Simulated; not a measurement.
# The valence band of HCSO3F3 as photoemission sees it

What would valence photoemission of HCSO3F3 look like, and what sets its shape?

Calculated with an electronic-structure code; DFT, PBE, plane-wave PAW, default files, scalar-relativistic, in the first sound run; inputs show where later runs differ.

Most raw output is cut from this account.

### 1. Starting point

It takes space group P2_1/c (No. 14, monoclinic). The conventional cell has a = 4.947 Å, b = 11.260 Å, c = 9.089 Å, α = 90.00°, β = 113.29°, γ = 90.00°. Nearest to S lie 3 O at 1.41 to 1.53 Å and 1 C at 1.83 Å. F has 1 C at 1.31 Å nearest. Nearest to F lie 1 C at 1.32 Å. Nearest to O lie 1 S at 1.41 Å. O has 1 S at 1.43 Å nearest. Farther neighbours and most contacts between anions are not listed.

### 2. The base run

First the ground state, then the DOS by atom and shell, which the cross sections turn into spectra. The DOS is taken on a denser mesh than the density.

Input file input.yaml:

```yaml
crystal:
  lattice:
    - [4.947, 0.0, 0.0]
    - [0.0, 11.26, 0.0]
    - [-3.5934277785, 0.0, 8.347975278]
  atoms:
    - { symbol: S, position: [0.20219, 0.20125, 0.76377] }
    - { symbol: S, position: [0.79781, 0.70125, 0.73623] }
    - { symbol: S, position: [0.79781, 0.79875, 0.23623] }
    - { symbol: S, position: [0.20219, 0.29875, 0.26377] }
    - { symbol: F, position: [0.135, 0.9728, 0.7266] }
    - { symbol: F, position: [0.865, 0.4728, 0.7734] }
    - { symbol: F, position: [0.865, 0.0272, 0.2734] }
    - { symbol: F, position: [0.135, 0.5272, 0.2266] }
[... 24 atom lines left out ...]
    - { symbol: H, position: [0.972, 0.26, 0.521] }
    - { symbol: H, position: [0.028, 0.76, 0.979] }
    - { symbol: H, position: [0.028, 0.74, 0.479] }
    - { symbol: H, position: [0.972, 0.24, 0.021] }
kpoints:
  mp_grid: { grid: [4, 2, 4] }
  band_path:
    path:
      - [0.0, 0.0, 0.0]
      - [0.0, 0.5, 0.0]
      - [0.0, 0.5, 0.5]
      - [0.0, 0.0, 0.5]
      - [0.0, 0.0, 0.0]
      - [-0.5, 0.0, 0.5]
      - [-0.5, 0.5, 0.5]
      - [0.0, 0.5, 0.0]
      - [-0.5, 0.5, 0.0]
      - [-0.5, 0.0, 0.0]
    npoints: 6
scf:
  occupations: { method: fermi_dirac, width: 0.02 }
  n_extra_bands: 40
hamiltonian:
  xc: pbe
  pseudopotentials: { kind: paw }
output:
  forces: true
  stress: true
  dos:
    projected:
      site_lists:
        S: [0, 1, 2, 3]
        F: [4, 5, 6, 7, 8, 9, 10, 11, 12, 13, 14, 15]
        O: [16, 17, 18, 19, 20, 21, 22, 23, 24, 25, 26, 27]
        C: [28, 29, 30, 31]
        H: [32, 33, 34, 35]
    de: 0.05
    e_range: [-28, 12]
    nscf_kmesh: { grid: [8, 4, 4] }
  fatbands: true
```

Started as:

```sh
$ dft run input.yaml --threads 4 --pin off --max-ram 8192MiB --backend cpu --events-out ev --progress --plain --runs-dir out
```

Run time: 5.6 min. Hardware: 4 threads of Arm Neoverse N1, shared host; peak memory 2.6 GiB.

Numbers from this step:

- free energy: -21168.4980 eV
- Fermi energy: 3.265 eV
- symmetry operations: 4
- pressure: 6.907 GPa
- gap on the k-mesh: 7.280 eV
- zero of energy: valence-band maximum
- share of occupied states in no projected shell: 0.0144 of the occupied states in the window
- gap on the path: 7.28 eV
- least direct gap on the path: 7.28 eV
- valence top on path: 0 eV

The electronic bands at the labelled points (eV, zero at the valence-band maximum; v1 is the highest filled band, c1 the lowest empty one):

| point | v4 | v3 | v2 | v1 |
| --- | --- | --- | --- | --- |
| Γ | -0.20 | -0.19 | -0.10 | 0.00 |
| halfway | -0.20 | -0.17 | -0.14 | -0.04 |
| Z | -0.18 | -0.18 | -0.11 | -0.11 |
| halfway | -0.22 | -0.22 | -0.14 | -0.14 |
| D | -0.24 | -0.24 | -0.21 | -0.21 |
| halfway | -0.25 | -0.25 | -0.15 | -0.15 |
| B | -0.26 | -0.26 | -0.11 | -0.11 |
| halfway | -0.22 | -0.22 | -0.13 | -0.03 |
| Γ | -0.20 | -0.19 | -0.10 | 0.00 |
| halfway | -0.21 | -0.19 | -0.17 | -0.04 |
| A | -0.15 | -0.15 | -0.13 | -0.13 |
| halfway | -0.15 | -0.15 | -0.13 | -0.13 |
| E | -0.15 | -0.15 | -0.14 | -0.14 |
| halfway | -0.21 | -0.21 | -0.11 | -0.11 |
| Z | -0.18 | -0.18 | -0.11 | -0.11 |
| halfway | -0.18 | -0.18 | -0.15 | -0.15 |
| C2 | -0.19 | -0.19 | -0.07 | -0.07 |
| halfway | -0.21 | -0.16 | -0.07 | -0.07 |
| Y2 | -0.22 | -0.14 | -0.07 | -0.07 |

Of the projections kept (S p, F s, F p, O s, O p, C s, C p, not projected), the largest for each band there; the rest of the weight can lie on other orbitals:

| point | v4 | v3 | v2 | v1 |
| --- | --- | --- | --- | --- |
| Γ | O p 0.86 | O p 0.90 | O p 0.63 | O p 0.66 |
| Z | O p 0.82 | O p 0.82 | O p 0.76 | O p 0.76 |
| D | O p 0.83 | O p 0.83 | O p 0.73 | O p 0.73 |
| B | O p 0.94 | O p 0.94 | O p 0.58 | O p 0.58 |
| Γ | O p 0.86 | O p 0.90 | O p 0.63 | O p 0.66 |
| A | O p 0.90 | O p 0.90 | O p 0.86 | O p 0.86 |

The DOS has structure finer than the step of the table below, so its rows give means over 1 eV, whole bins alone (the curve runs from -24.3 to 12.4 eV). Peaks (eV: height): total -23.7: 119, -18.5: 79.9, -7.4: 72.7, -3.0: 65.5; F 2p -7.4: 49.2, -3.9: 47.6, -3.0: 54.8, -2.1: 31.3; O 2p -1.9: 35.1, -1.2: 44.2, -0.9: 42.4, -0.1: 34.8; S 3p -18.5: 21.0, -8.0: 9.66, 8.2: 5.85, 9.0: 8.25; C 2p -23.7: 20.2, -8.0: 9.86, -7.4: 12.1, 11.9: 7.08.

DOS against E, zero at the valence-band maximum; means over each step; 7 of 10 lines; values in states/eV/cell:

| E (eV) | total | F 2p | O 2p | S 3p | C 2p | O 2s | F 2s |
| --- | --- | --- | --- | --- | --- | --- | --- |
| -23 | 0 | 0 | 0 | 0 | 0 | 0 | 0 |
| -22 | 8.00 | 0.00415 | 0.944 | 0.108 | 0.167 | 3.86 | 0.0573 |
| -21 | 0 | 0 | 0 | 0 | 0 | 0 | 0 |
| -20 | 0 | 0 | 0 | 0 | 0 | 0 | 0 |
| -19 | 13.0 | 0.00164 | 0.632 | 2.65 | 0.00799 | 8.89 | 0.0146 |
| -18 | 2.98 | 4.1e-4 | 0.168 | 0.785 | 7.7e-4 | 1.98 | 0.00345 |
| -17 | 0 | 0 | 0 | 0 | 0 | 0 | 0 |
| -16 | 0 | 0 | 0 | 0 | 0 | 0 | 0 |
| -15 | 0 | 0 | 0 | 0 | 0 | 0 | 0 |
| -14 | 0 | 0 | 0 | 0 | 0 | 0 | 0 |
| -13 | 0 | 0 | 0 | 0 | 0 | 0 | 0 |
| -12 | 0.0442 | 0.00802 | 0.00477 | 0.00594 | 0.00438 | 0.00503 | 0.00452 |
| -11 | 7.96 | 1.61 | 0.635 | 1.13 | 0.816 | 0.880 | 0.945 |
| -10 | 0.894 | 0.289 | 0.233 | 0.0315 | 0.0135 | 0.0575 | 0.0991 |
| -9 | 7.11 | 2.32 | 1.75 | 0.301 | 0.269 | 0.555 | 0.716 |
| -8 | 12.4 | 5.28 | 2.14 | 1.41 | 2.17 | 0.0604 | 0.649 |
| -7 | 11.6 | 7.88 | 0.244 | 0.0777 | 1.94 | 0.0643 | 1.14 |
| -6 | 6.31 | 0.503 | 3.26 | 0.490 | 0.118 | 1.44 | 0.00445 |
| -5 | 9.42 | 0.662 | 5.53 | 1.15 | 0.0205 | 1.78 | 0.00273 |
| -4 | 24.8 | 18.6 | 3.91 | 1.51 | 0.122 | 0.339 | 0.0144 |
| -3 | 23.5 | 15.4 | 6.53 | 0.314 | 0.0879 | 0.701 | 0.00660 |
| -2 | 16.0 | 8.23 | 7.30 | 0.123 | 0.00878 | 0.0294 | 0.00148 |
| -1 | 18.0 | 1.35 | 15.4 | 0.240 | 0.234 | 0.0655 | 0.00513 |
| 0 | 14.0 | 1.51 | 10.7 | 0.134 | 0.643 | 0.0616 | 0.00289 |
| 1 | 0 | 0 | 0 | 0 | 0 | 0 | 0 |
| 2 | 0 | 0 | 0 | 0 | 0 | 0 | 0 |
| 3 | 0 | 0 | 0 | 0 | 0 | 0 | 0 |
| 4 | 0 | 0 | 0 | 0 | 0 | 0 | 0 |
| 5 | 0 | 0 | 0 | 0 | 0 | 0 | 0 |
| 6 | 0 | 0 | 0 | 0 | 0 | 0 | 0 |
| 7 | 0.641 | 0.0209 | 0.0754 | 0.0570 | 0.0569 | 0.0634 | 0.00832 |
| 8 | 15.1 | 1.08 | 2.58 | 3.43 | 2.31 | 0.997 | 0.311 |
| 9 | 16.2 | 0.847 | 3.19 | 3.92 | 2.09 | 0.499 | 0.159 |
| 10 | 6.65 | 0.306 | 0.694 | 0.588 | 0.824 | 0.0859 | 0.135 |
| 11 | 9.28 | 0.554 | 0.660 | 0.535 | 1.42 | 0.172 | 0.202 |

Simulated valence spectra by photon energy, shown to 13 eV, since a deeper line would dwarf them at some energies; the 100 % can be that line's tail at the edge; this run's widths, added to any smearing of the DOS itself: Gaussian 0.15 eV, Lorentzian 0.2 eV plus 0.05 an eV of depth. Intensity against binding energy, zero at the valence-band maximum; values in % of the maximum within 13 eV:

| binding energy (eV) | 21.2 eV | 100 eV | 600 eV | 1486.7 eV | 5950 eV |
| --- | --- | --- | --- | --- | --- |
| -1 | 2.78 | 2.01 | 1.98 | 2.23 | 1.85 |
| 0 | 47.3 | 29.4 | 24.1 | 23.4 | 15.0 |
| 1 | 79.5 | 49.4 | 38.9 | 35.5 | 18.6 |
| 2 | 71.7 | 56.5 | 48.2 | 43.6 | 20.5 |
| 3 | 94.8 | 93.7 | 89.1 | 86.0 | 48.5 |
| 4 | 85.4 | 85.8 | 86.0 | 86.4 | 52.2 |
| 5 | 28.8 | 23.5 | 36.5 | 53.7 | 59.2 |
| 6 | 19.9 | 16.8 | 29.6 | 47.8 | 60.7 |
| 7 | 21.2 | 19.7 | 27.6 | 38.5 | 41.9 |
| 8 | 37.9 | 28.9 | 39.1 | 52.1 | 51.2 |
| 9 | 15.6 | 14.6 | 26.6 | 43.7 | 57.8 |
| 10 | 5.39 | 6.21 | 12.5 | 21.2 | 28.5 |
| 11 | - | 11.0 | 29.3 | 53.3 | 74.6 |
| 12 | - | 3.51 | 9.22 | 16.7 | 23.4 |

Maxima picked by a test of local sharpness, so broad peaks and shoulders can be missing; peaks within 0.45 eV of a curve's cut are left out. Valence peaks, by row, the first 40 of 65 rows:

| photon energy (eV) | binding energy (eV) | height (% of the maximum within 13 eV) | main shell | its share (%) |
| --- | --- | --- | --- | --- |
| 21.2 | 9.251 | 18.43 | F 2p | 42.01 |
| 21.2 | 7.451 | 53.79 | F 2p | 65.93 |
| 21.2 | 5.551 | 23.01 | O 2p | 72.03 |
| 21.2 | 4.701 | 33 | O 2p | 66.71 |
| 21.2 | 3.851 | 100 | F 2p | 72.24 |
| 21.2 | 2.951 | 98.82 | F 2p | 70.82 |
| 21.2 | 1.951 | 74.11 | O 2p | 70.77 |
| 21.2 | 1.201 | 80.26 | O 2p | 89.33 |
| 21.2 | 0.9006 | 82.97 | O 2p | 91.07 |
| 21.2 | 0.2006 | 91.13 | O 2p | 86.35 |
| 100 | 23.65 | 15.91 | F 2s | 84.02 |
| 100 | 22.2 | 9.502 | O 2s | 45.36 |
| 100 | 18.75 | 13.96 | O 2s | 77.42 |
| 100 | 11.2 | 13.09 | F 2p | 38.77 |
| 100 | 9.251 | 17.66 | F 2p | 51.1 |
| 100 | 7.451 | 50.15 | F 2p | 80.93 |
| 100 | 5.551 | 19.19 | O 2p | 49.97 |
| 100 | 3.851 | 100 | F 2p | 82.61 |
| 100 | 2.951 | 97.86 | F 2p | 81.77 |
| 100 | 2.201 | 62.5 | F 2p | 80.3 |
| 100 | 1.201 | 50.51 | O 2p | 82.07 |
| 100 | 0.9006 | 51.29 | O 2p | 85.17 |
| 100 | 0.2006 | 56.36 | O 2p | 80.72 |
| 600 | 23.7 | 92.26 | F 2s | 93.34 |
| 600 | 22.25 | 46.85 | O 2s | 43.38 |
| 600 | 18.75 | 61.76 | O 2s | 84.68 |
| 600 | 11.2 | 35.42 | F 2s | 32.7 |
| 600 | 9.301 | 33.29 | F 2s | 32.63 |
| 600 | 7.451 | 68.65 | F 2p | 53.64 |
| 600 | 5.601 | 33.38 | O 2s | 49.45 |
| 600 | 4.751 | 40.22 | O 2s | 42.11 |
| 600 | 3.851 | 100 | F 2p | 74.94 |
| 600 | 2.951 | 92.62 | F 2p | 78.38 |
| 600 | 2.201 | 56.36 | F 2p | 80.78 |
| 600 | 1.201 | 40.37 | O 2p | 72.68 |
| 600 | 0.9506 | 40.12 | O 2p | 76.78 |
| 600 | 0.2506 | 46.16 | O 2p | 68 |
| 1487 | 23.7 | 193.6 | F 2s | 93.75 |
| 1487 | 22.25 | 101.3 | O 2s | 39.25 |
| 1487 | 18.75 | 117.7 | O 2s | 86.91 |

The intensity has structure finer than the step of the table below, so its rows give means over 1 eV, whole bins alone (the curve runs from -24.3 to 1.47 eV). Peaks (eV: height): S K-beta -18.7: 99.9, -11.2: 48.0, -8.0: 70.2, -3.9: 97.0; S K-beta, E along x -18.5: 148, -8.0: 75.4, -4.0: 70.1; S K-beta, E along y -18.5: 41.7, -11.2: 109, -8.0: 97.4, -3.8: 168; S K-beta, E along z -19.0: 122, -5.1: 104; S L2,3 -22.1: 99.9, -11.2: 30.8, -9.3: 25.9, -5.7: 21.2.

Shapes are the site's partial DOS without matrix elements, which overweights lines from ligand s bands. Intensity against emission energy less the core level's binding energy, zero at the valence-band maximum; means over each step; 7 of 17 lines; values in % of the unpolarised maximum:

| emission energy less the core level's binding energy (eV) | S K-beta | S K-beta, E along x | S K-beta, E along y | S K-beta, E along z | S L2,3 | F K | F K, E along x |
| --- | --- | --- | --- | --- | --- | --- | --- |
| -23 | 6.27 | 7.36 | 5.31 | 6.13 | 46.4 | 0.525 | 0.579 |
| -22 | 10.1 | 11.7 | 8.20 | 10.3 | 89.3 | 0.245 | 0.262 |
| -21 | 16.0 | 18.5 | 7.94 | 21.7 | 35.2 | 0.175 | 0.183 |
| -20 | 40.3 | 45.1 | 13.7 | 62.1 | 11.9 | 0.167 | 0.174 |
| -19 | 88.9 | 119 | 33.4 | 115 | 8.78 | 0.182 | 0.188 |
| -18 | 70.7 | 113 | 32.5 | 66.5 | 4.34 | 0.206 | 0.213 |
| -17 | 25.8 | 40.7 | 13.1 | 23.5 | 2.25 | 0.243 | 0.252 |
| -16 | 11.5 | 16.4 | 7.13 | 11.0 | 1.60 | 0.301 | 0.314 |
| -15 | 7.49 | 9.13 | 6.46 | 6.87 | 1.38 | 0.395 | 0.413 |
| -14 | 6.89 | 6.51 | 8.67 | 5.49 | 1.52 | 0.566 | 0.591 |
| -13 | 10.0 | 6.19 | 17.8 | 6.07 | 2.63 | 1.00 | 1.04 |
| -12 | 27.3 | 9.99 | 60.3 | 11.8 | 12.9 | 3.24 | 3.27 |
| -11 | 43.2 | 15.1 | 96.0 | 18.4 | 25.2 | 6.17 | 6.29 |
| -10 | 27.7 | 16.6 | 43.3 | 23.2 | 15.6 | 7.31 | 8.40 |
| -9 | 38.9 | 34.1 | 47.1 | 35.6 | 20.0 | 13.5 | 15.8 |
| -8 | 64.4 | 68.2 | 88.6 | 36.2 | 4.66 | 33.7 | 37.4 |
| -7 | 37.7 | 34.0 | 48.8 | 30.3 | 4.26 | 32.0 | 34.4 |
| -6 | 45.5 | 24.5 | 44.1 | 68.0 | 17.2 | 9.54 | 9.60 |
| -5 | 75.2 | 54.4 | 73.8 | 97.5 | 10.3 | 17.9 | 16.5 |
| -4 | 91.9 | 67.5 | 149 | 59.0 | 5.91 | 81.6 | 75.3 |
| -3 | 50.1 | 37.5 | 75.4 | 37.4 | 2.70 | 92.8 | 86.8 |
| -2 | 22.6 | 16.5 | 23.1 | 28.2 | 1.25 | 48.7 | 53.5 |
| -1 | 20.4 | 19.4 | 17.0 | 24.8 | 6.59 | 14.3 | 11.4 |
| 0 | 12.0 | 12.9 | 12.2 | 11.0 | 7.93 | 8.76 | 6.10 |

Recipe: projected DOS times atomic cross section and asymmetry factor (linear light, 54.7° from the polarisation), occupied states only, Fermi edge at 77 K, a Lorentzian width of 0.2 eV growing by 0.05 eV per eV of binding energy, and a resolution of 0.15 eV. Curves are cut 10 eV under the photon energy, above any shell that the free atom's threshold puts out of reach, or at the lower edge of the window: 10.2 eV at 21.2 eV, 24.4 eV at 100 eV, 24.4 eV at 600 eV, 24.4 eV at 1486.7 eV and 24.4 eV at 5950 eV. Matrix elements of the solid and inelastic losses aren't modelled, nor non-dipole terms, which matter above 3 keV.

Share of each shell in the spectrum's area (%), by photon energy:

| shell | 21.2 eV | 100 eV | 600 eV | 1486.7 eV | 5950 eV |
| --- | --- | --- | --- | --- | --- |
| C 2p | 5.0 | 1.2 | 0.3 | 0.1 | 0.0 |
| F 2s | 0.0 | 6.6 | 24.7 | 33.1 | 39.9 |
| F 2p | 41.1 | 48.2 | 25.6 | 14.1 | 4.4 |
| O 2s | 0.0 | 9.5 | 26.9 | 33.4 | 37.0 |
| O 2p | 50.9 | 30.5 | 12.6 | 6.6 | 1.9 |
| S 3s | 0.0 | 0.8 | 3.6 | 6.8 | 13.2 |
| S 3p | 2.0 | 2.4 | 5.1 | 4.7 | 2.6 |

At this level the gap is 7.28 eV on the path.

### 3. With r²SCAN

This step: DFT, r2SCAN, plane-wave PAW, default files, scalar-relativistic.

The run is repeated with r²SCAN on the same cell, to see how much the levels hang on the functional.

input.yaml, as its differences from that of step 2:

```diff
@@ -61,3 +61,3 @@
 hamiltonian:
-  xc: pbe
+  xc: r2scan
   pseudopotentials: { kind: paw }
```

The job ended after 8.8 min (4 threads; peak memory 3.8 GiB).

This step gave:

```
free energy                                    : -21217.6581 eV
Fermi energy                                   : 3.147 eV
pressure                                       : 2.739 GPa
gap on the k-mesh                              : 7.977 eV
share of occupied states in no projected shell : 0.0158 of the occupied states in the window
gap on the path                                : 7.977 eV
least direct gap on the path                   : 7.977 eV
```

Electronic bands along the path, in eV, zero at the valence-band maximum; v1 is the highest filled band, c1 the lowest empty one:

| point | v4 | v3 | v2 | v1 |
| --- | --- | --- | --- | --- |
| Γ | -0.21 | -0.20 | -0.10 | 0.00 |
| halfway | -0.21 | -0.18 | -0.13 | -0.04 |
| Z | -0.19 | -0.19 | -0.12 | -0.12 |
| halfway | -0.23 | -0.23 | -0.15 | -0.15 |
| D | -0.25 | -0.25 | -0.21 | -0.21 |
| halfway | -0.27 | -0.27 | -0.14 | -0.14 |
| B | -0.28 | -0.28 | -0.11 | -0.11 |
| halfway | -0.24 | -0.23 | -0.12 | -0.03 |
| Γ | -0.21 | -0.20 | -0.10 | 0.00 |
| halfway | -0.23 | -0.19 | -0.18 | -0.05 |
| A | -0.17 | -0.17 | -0.14 | -0.14 |
| halfway | -0.17 | -0.17 | -0.14 | -0.14 |
| E | -0.16 | -0.16 | -0.15 | -0.15 |
| halfway | -0.23 | -0.23 | -0.12 | -0.12 |
| Z | -0.19 | -0.19 | -0.12 | -0.12 |
| halfway | -0.19 | -0.19 | -0.16 | -0.16 |
| C2 | -0.20 | -0.20 | -0.09 | -0.09 |
| halfway | -0.22 | -0.17 | -0.10 | -0.09 |
| Y2 | -0.23 | -0.15 | -0.10 | -0.09 |

Of the projections kept (S p, F s, F p, O s, O p, C s, C p, not projected), the largest for each band there; the rest of the weight can lie on other orbitals:

| point | v4 | v3 | v2 | v1 |
| --- | --- | --- | --- | --- |
| Γ | O p 0.85 | O p 0.89 | O p 0.61 | O p 0.65 |
| Z | O p 0.79 | O p 0.79 | O p 0.74 | O p 0.74 |
| D | O p 0.77 | O p 0.77 | O p 0.67 | O p 0.67 |
| B | O p 0.94 | O p 0.94 | O p 0.57 | O p 0.57 |
| Γ | O p 0.85 | O p 0.89 | O p 0.61 | O p 0.65 |
| A | O p 0.89 | O p 0.89 | O p 0.84 | O p 0.84 |

Side by side:

| quantity | this run | base run | difference |
| --- | --- | --- | --- |
| gap on the path (eV) | 7.9766 | 7.28 | 0.697 |
| least direct gap on the path (eV) | 7.9766 | 7.28 | 0.697 |
| gap on the k-mesh (eV) | 7.9766 | 7.2800 | 0.697 |

The two runs differ clearly in the gap on the k-mesh: 7.98 eV against 7.28 eV.

At this level the gap is 7.98 eV on the path.

(Continued in part 2 of 2.)

[Logs are printed without paths, hosts, clocks, repeated set-up lines and the standing remarks that a program may print on its own settings, such as how far it seeks lower states.]

[Hosts, paths, dates, database ids (printed as entryN), source tags and the programs' standing remarks are cut or masked in the printed files.]

[Maps of the electrostatic potential energy from the program leave out the sawtooth potential of an applied field or a dipole correction, so their vacuum need not be flat; work functions include it.]

[Peak lists hold at most the 14 tallest peaks of each spectrum; further lines can be left out.]
